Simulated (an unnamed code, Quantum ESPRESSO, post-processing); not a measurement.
# Screening and band shifts of honeycomb BeS, 1 layer, part 5 of 6

How does honeycomb BeS, 1 layer respond to a gate-like field without added charge?

Quantum ESPRESSO 7.5; plane-wave DFT, PBE, GBRV ultrasoft pseudopotentials; geometry and cross-check by the unnamed code with PAW datasets.

So far. Step 11 (Self-consistent run: field -0.2 V/Å): The dipole goes from -0.0000 to -0.0287 e Å, 0.1434 e Å per V/Å. Step 12 (Potential by pp.x): The slope in the vacuum is -0.200 eV/Å for an applied -0.20 V/Å, as it should be.

**13. Band structure: field -0.2 V/Å**

f3.bands.in

```
&control
  prefix = 'f3.bands'
  outdir = './out'
  pseudo_dir = './pseudo'
  calculation = 'bands'
  tefield = .true.
  dipfield = .true.
/
&system
  ibrav = 0
  nat = 2
  ntyp = 2
  ecutwfc = 40
  ecutrho = 200
  occupations = 'smearing'
  smearing = 'fd'
  degauss = 0.004
  edir = 3
  emaxpos = 0.97
  eopreg = 0.04
  eamp = -0.00388938
  nbnd = 11
/
&electrons
  conv_thr = 1e-07
  mixing_beta = 0.4
  electron_maxstep = 120
  mixing_mode = 'local-TF'
/
ATOMIC_SPECIES
  S   32.0600  s_pbe_v1.4.uspp.F.UPF
  Be  9.0122  be_pbe_v1.4.uspp.F.UPF
CELL_PARAMETERS angstrom
  3.45435364144082 -0.00000000000000 -0.00000000000000
  -1.72717682072041 2.99155800714304 -0.00000000000000
  -0.00000000000000 -0.00000000000000 17.00000000000000
ATOMIC_POSITIONS crystal
  S   0.666666666667 0.333333333333 0.500000187071
  Be  0.333333333333 0.666666666667 0.499999812929
K_POINTS crystal_b
4
  0.0000000000 0.0000000000 0.0000000000 14
  0.5000000000 0.0000000000 0.0000000000 14
  0.3333333333 0.3333333333 0.0000000000 14
  0.0000000000 0.0000000000 0.0000000000 1
```

Started as:

```bash
> cp -r out/f3.save out/f3.bands.save
> cp out/f3.xml out/f3.bands.xml
> OMP_NUM_THREADS=1 mpirun -n 2 pw.x -nk 2 -in f3.bands.in > f3.bands.out
```

Numbers of over 12 decimals in the logs are rounded to 6 here.

Log:

```text
[banner, memory and clock lines left out]
Program PWSCF v.7.5 starts
[citation notice left out]

[...]
bravais-lattice index     =            0
     lattice parameter (alat)  =       6.5278  a.u.
     unit-cell volume          =    1185.5224 (a.u.)^3
     number of atoms/cell      =            2
     number of atomic types    =            2
     number of electrons       =        10.00
     number of Kohn-Sham states=           11
     kinetic-energy cutoff     =      40.0000  Ry
     charge density cutoff     =     200.0000  Ry
     Exchange-correlation=  SLA  PW   PBX  PBC
                           (   1   4   3   4   0   0   0)

[...]
PseudoPot. # 1 for S  read from file:
     ./pseudo/s_pbe_v1.4.uspp.F.UPF
     Pseudo is Ultrasoft + core correction, Zval =  6.0
     Generated by new atomic code, or converted to UPF format
     Using radial grid of  907 points,  6 beta functions with:
                l(1) =   0
                l(2) =   0
                l(3) =   1
                l(4) =   1
                l(5) =   2
                l(6) =   2
     Q(r) pseudized with  8 coefficients,  rinner =    1.300   1.300   1.300
                                                       1.300   1.300

     PseudoPot. # 2 for Be read from file:
     ./pseudo/be_pbe_v1.4.uspp.F.UPF
     Pseudo is Ultrasoft, Zval =  4.0
     Generated by new atomic code, or converted to UPF format
     Using radial grid of  769 points,  6 beta functions with:
                l(1) =   0
                l(2) =   0
                l(3) =   0
                l(4) =   1
                l(5) =   1
                l(6) =   2
     Q(r) pseudized with 10 coefficients,  rinner =    1.000   1.000   1.000
                                                       1.000   1.000

     atomic species   valence    mass     pseudopotential
     S                 6.00    32.06000     S ( 1.00)
     Be                4.00     9.01220     Be( 1.00)

     No symmetry found

[...]
number of k points=    43  Fermi-Dirac smearing, width (Ry)=  0.0040
[...]
Dense  grid:    56635 G-vectors     FFT dimensions: (  30,  30, 150)

     Smooth grid:    40515 G-vectors     FFT dimensions: (  27,  27, 135)

     The potential is recalculated from file :
     ./out/f3.bands.save/charge-density

     negative rho (up, down):  8.611E-05 0.000E+00

     Adding external electric field

     Computed dipole along edir(3) :
        Dipole               -0.0542 Ry au,         -0.1378 Debye
        Dipole field         -0.0006 Ry au,

        E field amplitude [Ha a.u.]: -3.8894E-03
        Potential amp.       -0.2045 Ry
        Total length         30.8403 bohr

     Starting wfcs are    9 randomized atomic wfcs +    2 random wfcs

     Band Structure Calculation
     Davidson diagonalization with overlap
     c_bands:  1 eigenvalues not converged

     ethr =  1.00E-09,  avg # of iterations = 62.2

     End of band structure calculation

          k = 0.0000 0.0000 0.0000 (  5117 PWs)   bands (ev):

  -103.1552 -16.7567  -6.6510  -5.1527  -5.1527   0.3059   1.2243   1.9530
     1.9797   1.9797   2.4813

          k = 0.0357 0.0206 0.0000 (  5119 PWs)   bands (ev):

  -103.1553 -16.7465  -6.6358  -5.2223  -5.1772   0.3362   1.2479   1.9528
     1.9704   2.0402   2.5612

[...]
```

Band numbers count within the set of bands kept for display. Electronic bands along the path, in eV, zero at the highest filled level of the SCF mesh; v1 is the highest filled band, c1 the lowest empty one:

| point | v3 | v2 | v1 | c1 | c2 | c3 | c4 |
| --- | --- | --- | --- | --- | --- | --- | --- |
| Γ | -2.05 | -0.55 | -0.55 | 4.91 | 5.82 | 6.55 | 6.58 |
| halfway | -2.75 | -1.36 | -1.35 | 5.63 | 6.26 | 6.61 | 7.13 |
| M | -4.49 | -1.95 | -0.30 | 4.48 | 5.45 | 9.07 | 9.41 |
| halfway | -4.30 | -2.70 | -0.17 | 4.57 | 6.89 | 9.00 | 9.37 |
| K | -3.83 | -3.68 | 0.00 | 4.61 | 8.08 | 9.42 | 9.70 |
| halfway | -3.00 | -1.86 | -1.14 | 6.11 | 6.46 | 6.96 | 7.35 |
| Γ | -2.05 | -0.55 | -0.55 | 4.91 | 5.82 | 6.55 | 6.58 |

The electronic bands as a text plot (rows in eV, shown from -4.5 to 6.6 only):

```
    6.3 |+++++++++++             ++                 +++++++++++++
    5.9 |+++++++    +++         +                  ++++++  ++++++
    5.4 |     ++++++++++++++++++                 ++      ++++
    5.0 |+++++          ++                    +++            ++++
    4.5 |                 ++++++++++++++++++++
    4.0 |
    3.6 |
    3.1 |
    2.7 |
    2.2 |
    1.7 |
    1.3 |
    0.8 |
    0.4 |
   -0.1 |                  ********************
   -0.6 |*****         ****                    ****          ****
   -1.0 |  ******** ***                            ***   *****
   -1.5 |     *********                               *******
   -2.0 |********      *********                   ***  *********
   -2.4 |        **             ***              **   **
   -2.9 |          *               ***        ***   **
   -3.3 |           ***               **  ****     *
   -3.8 |              *               ************
   -4.3 |               ***************
         Γ                   M           K                      Γ
```

Upper empty bands that drop with the field can be states of the vacuum, held by the sawtooth; they depend on the cell's width.

Along this path the valence top lies at K and the conduction bottom at M.

**14. Valence density**

The density shows how far the electrons spill into the vacuum.

f0.rho.in

```
&inputpp
  prefix = 'f0'
  outdir = './out'
  filplot = 'f0.rho.dat'
  plot_num = 0
/
```

Started as:

```bash
> OMP_NUM_THREADS=1 mpirun -n 2 pp.x -in f0.rho.in > f0.rho.out
```

Log:

```text
[banner, memory and clock lines left out]
Program POST-PROC v.7.5 starts

          URL

     ./out/f0.save/

     IMPORTANT: XC functional enforced from input :
     Exchange-correlation= PBE
                           (   1   4   3   4   0   0   0)
     Any further DFT definition will be discarded
     Please, verify this is what you really want

     negative rho (up, down):  8.627E-05 0.000E+00

     Adding external electric field

     Computed dipole along edir(3) :
        Dipole               -0.0000 Ry au,         -0.0000 Debye
        Dipole field         -0.0000 Ry au,

        Potential amp.        0.0000 Ry
        Total length         30.8403 bohr

     Calling punch_plot, plot_num =   0
     Writing data to file  f0.rho.dat
     Message from routine chdens:
     namelist plot not found or invalid, exiting
```

Read from the output:

| Quantity | Value |
| --- | --- |
| electrons by integration | 10.00 e |

Mean over planes. Table of valence density, planar mean by z:

z (Å), valence density, planar mean (e/Å³) and a bar:
```
        5      0.000 
        6      0.002 
        7      0.033 ###
        8      0.376 ##############################
        9      0.376 ##############################
       10      0.033 ###
       11      0.002 
       12      0.000
```

Valence density in the ca plane at fractional y = 0.333, with atoms of S within 0.2 Å of it. It is the smooth field of the valence electrons, not physical close to the nuclei.

Ten steps, logarithmic in the rise over the least value, from '0' (0.0 e/Å³) to '9' (1.0 e/Å³), each cell a mean:
```
00000000000000000246899875310000000000000000
00000000000000001257999986310000000000000000
00000000000000001258999996420000000000000000
00000000000000001247999986310000000000000000
00000000000000000136799875210000000000000000
00000000000000000124567653200000000000000000
00000000000000000123566543100000000000000000
00000000000000000124677653210000000000000000
```
Columns run along c (17.0 Å), rows up along a (3.5 Å). Atoms in or near the plane, at fractional coordinates: S at (0.50, 0.67).

The density integrates to 10.000 electrons, as the 10 of the input ask.

**15. Density by pp.x**

f2.rho.in

```
&inputpp
  prefix = 'f2'
  outdir = './out'
  filplot = 'f2.rho.dat'
  plot_num = 0
/
```

Started as:

```bash
> OMP_NUM_THREADS=1 mpirun -n 2 pp.x -in f2.rho.in > f2.rho.out
```

Numbers from this step:

| Quantity | Value |
| --- | --- |
| electrons by integration | 10.000 e |

**16. Charge moved by a field of 0.2 V/Å**

This step gave:

| Item | Value |
| --- | --- |
| largest charge moved across a plane | 0.001029 e/Å² |
| dipole step | -0.5025 eV |

Table of planar mean by z:

| z (Å) | planar mean (e/Å³) |
| --- | --- |
| 2.5 | 2.4e-8 |
| 3.0 | 8.8e-8 |
| 3.5 | 3.1e-7 |
| 4.0 | 1.1e-6 |
| 4.5 | 3.9e-6 |
| 5.0 | 1.3e-5 |
| 5.5 | 3.9e-5 |
| 6.0 | 1.1e-4 |
| 6.5 | 2.8e-4 |
| 7.0 | 5.9e-4 |
| 7.5 | 7.7e-4 |
| 8.0 | 2.6e-4 |
| 8.5 | 2.8e-6 |
| 9.0 | -2.8e-4 |
| 9.5 | -7.9e-4 |
| 10.0 | -5.8e-4 |
| 10.5 | -2.7e-4 |
| 11.0 | -1.0e-4 |
| 11.5 | -3.5e-5 |
| 12.0 | -1.1e-5 |
| 12.5 | -3.1e-6 |
| 13.0 | -8.4e-7 |
| 13.5 | -2.2e-7 |
| 14.0 | -5.7e-8 |

Running integral, electrons below z against z:

| z (Å) | running integral, electrons below z (e/Å²) |
| --- | --- |
| 3.0 | 3.9e-8 |
| 3.5 | 1.4e-7 |
| 4.0 | 5.1e-7 |
| 4.5 | 1.8e-6 |
| 5.0 | 6.0e-6 |
| 5.5 | 1.9e-5 |
| 6.0 | 5.8e-5 |
| 6.5 | 1.6e-4 |
| 7.0 | 3.9e-4 |
| 7.5 | 7.6e-4 |
| 8.0 | 0.00101 |
| 8.5 | 0.00103 |
| 9.0 | 9.8e-4 |
| 9.5 | 6.6e-4 |
| 10.0 | 3.1e-4 |
| 10.5 | 1.2e-4 |
| 11.0 | 4.0e-5 |
| 11.5 | 1.3e-5 |
| 12.0 | 3.7e-6 |
| 12.5 | 1.0e-6 |
| 13.0 | 2.7e-7 |
| 13.5 | 6.9e-8 |

**17. Polarisability from the dipole between 0 and 0.1 V/A**

This step gave:

* change of slope in the vacuum: 0.10000 eV/Å
* polarisability a cell: 2.063 Å³
* sheet polarisability 4πα/A: 2.508 Å

The change of the potential energy, second field less first by z:

z (Å), change of the potential energy, second field less first (eV) and a bar from the least value:
```
      0.0     -0.362 #######
      0.5     -0.674 
      1.0     -0.624 #
      1.5     -0.574 ##
      2.0     -0.524 ###
      2.5     -0.474 #####
      3.0     -0.424 ######
      3.5     -0.374 #######
      4.0     -0.324 ########
      4.5     -0.274 #########
      5.0     -0.224 ##########
      5.5     -0.175 ############
      6.0     -0.126 #############
      6.5     -0.080 ##############
      7.0     -0.041 ###############
      7.5     -0.014 ###############
      8.0     -0.004 ###############
      8.5      0.000 ################
      9.0      0.004 ################
      9.5      0.014 ################
     10.0      0.041 #################
     10.5      0.081 #################
     11.0      0.127 ##################
     11.5      0.176 ####################
     12.0      0.225 #####################
     12.5      0.275 ######################
     13.0      0.325 #######################
     13.5      0.375 ########################
     14.0      0.425 #########################
     14.5      0.475 ###########################
     15.0      0.525 ############################
     15.5      0.575 #############################
     16.0      0.625 ##############################
     16.5      0.604 ##############################
```

**18. Dipole against field**

The dipole along the normal, dipole moment by applied field:

| applied field (V/Å) | dipole along the normal, dipole moment (e·Å) |
| --- | --- |
| -0.200 | -0.0287 |
| 0.000 | 0 |
| 0.100 | 0.0143 |
| 0.200 | 0.0287 |

**19. The same in the unnamed code: field 0.1 V/Å**

A second code with its own PAW datasets, on the same atoms.

Level of this step: plane-wave DFT, PBE, unnamed-code PAW (unnamed code).

input.yaml

```yaml
crystal:
  lattice:
    - [3.4543536414, 0.0, 0.0]
    - [-1.7271768207, 2.9915580071, 0.0]
    - [0.0, 0.0, 17.0]
  atoms:
    - { symbol: S, position: [0.6666666667, 0.3333333333, 0.5000001871] }
    - { symbol: Be, position: [0.3333333333, 0.6666666667, 0.4999998129] }
kpoints:
  mp_grid: { grid: [12, 12, 1] }
hamiltonian:
  xc: pbe
scf:
  occupations: { method: fermi_dirac, width: 0.054 }
  convergence: { dr2_threshold: 1.0e-09 }
efield:
  axis: 3
  dipole_correction: true
  ramp_position: 0.97
  ramp_width: 0.04
  amplitude: 0.1
output:
  write_potential: true
  write_density: true
  volumetric_format: npy
```

Started as:

```bash
> dft run input.yaml --threads 2 --pin off --max-ram 4096MiB --backend cpu --events-out ev --progress --plain --runs-dir out
```

Log:

```text
[...]
Crystal: 2 atoms, lattice volume = 175.676 Å³
Basis set: ecut = 420 eV, 3405 PW (Γ)
Bands: 8, of which v1, the nominal top of the filled ones, is band 4 counted from 1 (3 counted from 0)
Symmetry: 6 space group operations
k-points: 19 of 144 (time reversal used)
[...]
SCF iter   1: F=—  HF=-996.891364 eV  |F-HF|=—  |Δ(HF+E_count)|=         —  Δρ=2.16e-2  dr2=1.10e0  ethr=3.10e-3  p=0.015 e·Å  D=1.57e-2 V/Å  ΔV_dip=-0.27 eV  dr2_dipole=8.67e-6  V_vac-E_F(+/−)=6.59/5.32 eV  ⟨swp⟩=9.0  Hψ=1683  notcnv=0
[...]
SCF iter   9: F=-996.557872 eV  HF=-996.557872 eV  |F-HF|=3.89e-11  |Δ(HF+E_count)|=  8.50e-11  Δρ=1.96e-7  dr2=9.00e-11  ethr=1.25e-11  p=0.014 e·Å  D=1.48e-2 V/Å  ΔV_dip=-0.25 eV  dr2_dipole=3.00e-13  V_vac-E_F(+/−)=4.80/3.52 eV  ⟨swp⟩=5.5  Hψ=750  notcnv=0
SCF 1 converged in 9 iterations: F = -996.557872 eV  dr2 = 9.00e-11
[...]
WARN: The output density's exchange-correlation potential varies sharply where the density is thin. Do not read a vacuum level from v_tot or v_xc, or from such a field of the output density. On a cell that repeats whose density bears no net charge and no dipole along the vacuum's axis use v_es (v_loc + v_h of the components); under efield.dipole_correction with no amplitude use v_es + v_field, which holds any externa [...]
SCF converged after 9 iterations
Free energy (F): -996.557872 eV
[...]
Internal energy: -996.557872 eV  (E = F + TS)
E sigma→0 (E₀):  -996.557872 eV
Fermi energy:    -2.352653 eV
Dipole field:    D = 0.014768 V/Å  (p = 0.014338 e·Å, saw-weighted, corrected)
Work function:   not extracted (applied field tilts the vacuum); planar V_es + V_field profile in the machine report
[...]
--- Band table (eV; the first three rows and the last of 19) ---
[...]
```

Elapsed: 3.1 s, on 2 threads; peak memory 0.35 GiB.

Numbers from this step:

| Property | Result |
| --- | --- |
| free energy | -996.5579 eV |
| Fermi energy | -2.353 eV |
| dipole along the normal | 0.01434 e·Å |

At 0.1 V/Å the unnamed code's dipole is 0.0143 e Å against 0.0143 from pw.x.

**20. The same in the unnamed code: field -0.1 V/Å**

input.yaml, as its differences from the input of step 19:

```diff
@@ -20,3 +20,3 @@
   ramp_width: 0.04
-  amplitude: 0.1
+  amplitude: -0.1
 output:
```

Log:

```text
[...]
Crystal: 2 atoms, lattice volume = 175.676 Å³
Basis set: ecut = 420 eV, 3405 PW (Γ)
Bands: 8, of which v1, the nominal top of the filled ones, is band 4 counted from 1 (3 counted from 0)
Symmetry: 6 space group operations
k-points: 19 of 144 (time reversal used)
[...]
SCF converged after 9 iterations
Free energy (F): -996.557873 eV
[...]
Internal energy: -996.557873 eV  (E = F + TS)
E sigma→0 (E₀):  -996.557873 eV
Fermi energy:    -2.381631 eV
Dipole field:    D = -0.014771 V/Å  (p = -0.014340 e·Å, saw-weighted, corrected)
Work function:   not extracted (applied field tilts the vacuum); planar V_es + V_field profile in the machine report
[...]
--- Band table (eV; the first three rows and the last of 19) ---
[...]
```

It took 3 s on 2 threads; peak memory 0.35 GiB; 5.6 s of CPU time.

Read from the output:

| Property | Result |
| --- | --- |
| Fermi energy | -2.382 eV |
| dipole along the normal | -0.01434 e·Å |

**21. Dipole against field, the unnamed code**

Table of dipole along the normal, dipole moment by applied field:

| applied field (V/Å) | dipole along the normal, dipole moment (e·Å) |
| --- | --- |
| -0.1000 | -0.0143 |
| 0.0000 | -1.7e-6 |
| 0.1000 | 0.0143 |

(Part 5 of 6 ends here.)

[Logs are printed without paths, hosts, clocks, repeated set-up lines and the standing remarks that a program may print on its own settings, such as how far it seeks lower states.]

[Hosts, paths, dates, database ids (printed as entryN), source tags and the programs' standing remarks are cut or masked in the printed files.]

[Maps of the electrostatic potential energy from the unnamed code leave out the sawtooth potential of an applied field or a dipole correction, so their vacuum need not be flat; planar profiles and work functions include it.]
